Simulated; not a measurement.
Computed results, one entry a study.

## Simulated STM of Ir(511)

The cell holds 11 atoms: 11 Ir. Cell: a = 2.715 Å, b = 7.184 Å, c = 24.390 Å, α = 90.0°, β = 90.0°, γ = 100.9°. Vacuum lies along c.

```
Ir
1.0
     2.71529    0.00000    0.00000
    -1.35765    7.05453    0.00000
     0.00000    0.00000   24.39008
Ir
11
Direct
  0.55556 0.11111 0.34850
  0.74074 0.48148 0.37880
  0.92593 0.85185 0.40910
  0.11320 0.22570 0.43714
  0.29815 0.59659 0.46762
  0.48260 0.96486 0.50009
  0.66445 0.32756 0.52975
  0.84989 0.69938 0.55922
  0.03922 0.07760 0.59437
  0.22334 0.44565 0.61786
  0.40701 0.81354 0.64633
```

```yaml
method: plane-wave DFT, PBE, built-in PAW; Tersoff-Hamann images (and 3 further levels or steps)
program: unnamed code
settings_of_one_run: cutoff 420 eV, 22×10×1 k-mesh, Fermi-Dirac occupations, smearing width 0.05 eV, surface Ir(511), biases (-0.1, -0.5, -1, 0.1, 0.5, 1) V, heights (3, 5) Å, PAW set soft 2
cost: 6 runs, 29 min in all on 4 threads of Arm Neoverse V1, shared host (the runs of this entry)
notes: The program’s warnings: xc potential rough in thin density. Windows of 0.1 eV or less hold few states of the mesh, so their images are sensitive to sampling. The in-plane cell was held at the value typed in, not relaxed. Spin-orbit coupling is left out, which matters for the bands of elements this heavy.
work_function: 5.34 eV
filled_states_sample_bias_minus_0p1_v_setpoint_the_mean_density_at_3_a: corrugation 0.92 Å, highest over Ir
filled_states_sample_bias_minus_0p1_v_setpoint_the_mean_density_at_5_a: corrugation 0.56 Å, highest over Ir
filled_states_sample_bias_minus_0p5_v_setpoint_the_mean_density_at_3_a: corrugation 1.1 Å, highest over Ir
filled_states_sample_bias_minus_0p5_v_setpoint_the_mean_density_at_5_a: corrugation 0.70 Å, highest over Ir
filled_states_sample_bias_minus_1_v_setpoint_the_mean_density_at_3_a: corrugation 1.1 Å, highest over Ir
filled_states_sample_bias_minus_1_v_setpoint_the_mean_density_at_5_a: corrugation 0.68 Å, highest over Ir
empty_states_sample_bias_plus_0p1_v_setpoint_the_mean_density_at_3_a: corrugation 0.93 Å, highest over Ir
empty_states_sample_bias_plus_0p1_v_setpoint_the_mean_density_at_5_a: corrugation 0.56 Å, highest over Ir
empty_states_sample_bias_plus_0p5_v_setpoint_the_mean_density_at_3_a: corrugation 1.2 Å, highest over Ir
empty_states_sample_bias_plus_0p5_v_setpoint_the_mean_density_at_5_a: corrugation 0.75 Å, highest over Ir
empty_states_sample_bias_plus_1_v_setpoint_the_mean_density_at_3_a: corrugation 1.1 Å, highest over Ir
empty_states_sample_bias_plus_1_v_setpoint_the_mean_density_at_5_a: corrugation 0.71 Å, highest over Ir
```

The bright spots lie over Ir in the filled states and over Ir in the empty states, with corrugations from 0.56 to 1.2 Å. Between 3 and 5 Å the density falls as exp(−2κz) with κ from 1.20 to 1.30 Å⁻¹, so the current drops by a factor of 11 to 14 per ångström.

[Logs are printed without paths, hosts, clocks, repeated set-up lines and the standing remarks that a program may print on its own settings, such as how far it seeks lower states.]

[Hosts, paths, dates, database ids (printed as entryN), source tags and the programs' standing remarks are cut or masked in the printed files.]
